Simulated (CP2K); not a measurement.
Consider tetramethylammonium at its PBE geometry (Å).

```xyz
17

C    -0.2600   -0.6396   -1.3422
N    -0.0028   -0.0027   -0.0010
C     0.0674    1.4964   -0.1623
C    -1.1176   -0.3546    0.9508
C     1.3082   -0.5043    0.5527
H    -1.2107   -0.2652   -1.7349
H    -0.3056   -1.7258   -1.2144
H     0.5577   -0.3750   -2.0207
H     0.2559    1.9493    0.8167
H    -0.8858    1.8551   -0.5639
H     0.8821    1.7417   -0.8515
H    -2.0621    0.0173    0.5404
H    -1.1571   -1.4429    1.0617
H    -0.9174    0.1158    1.9190
H     1.2514   -1.5916    0.6674
H     2.1116   -0.2408   -0.1430
H     1.4849   -0.0331    1.5252
```

Method: CP2K XAS_TDP, all-electron GAPW, PBEh(45%), aug-cc-pVDZ, TDA, GW2X-corrected core level, no relativity.

**Question.** Predict the bright core excitations at the N K edge.

Leading lines: N2 406.70 eV. The leading line of an atom is its first one with 35 % of the strongest within 2.5 eV of its lowest line over the strength cut. Core ionisation energies at this level: N2 413.20 eV.

The first six lines of each atom computed with a strength over 0.0015:

| atom | energy (eV) | states | strength, one atom | above the computed threshold |
| --- | --- | --- | --- | --- |
| N2 (bonded to 4 C) | 406.70 | 1 | 0.0512 |  |
|  | 406.73 | 1 | 0.0510 |  |
|  | 406.75 | 1 | 0.0509 |  |
|  | 408.59 | 3 | 0.0039 |  |
|  | 409.26 | 3 | 0.0073 |  |
|  | 411.07 | 3 | 0.0099 |  |

Lines are vertical, at one geometry, with no vibrational structure. GW2X ionisation energies and lines can be off by 1 to 2 eV either way, and a good line position may hide errors that cancel. These values hold no scalar relativity, about 0.2 eV for N 1s. Rydberg lines, and the discretised continuum above threshold, depend on the basis and the box. The ion (charge +1) is isolated, with no counter-ion or solvent.

The run (CP2K, core-level spectrum, PBEh(45%), all-electron, C4H12N, 17 atoms, charge +1, basis aug-cc-pVDZ) took 32 s on 2 threads of Arm Neoverse V2, shared host.

[Banner, clock and machine lines of the logs are left out without a mark of their own.]

[Logs are printed without paths, hosts, clocks, repeated set-up lines and the standing remarks that a program may print on its own settings, such as how far it seeks lower states.]

[Hosts, paths, dates, database ids (printed as entryN), source tags and the programs' standing remarks are cut or masked in the printed files.]
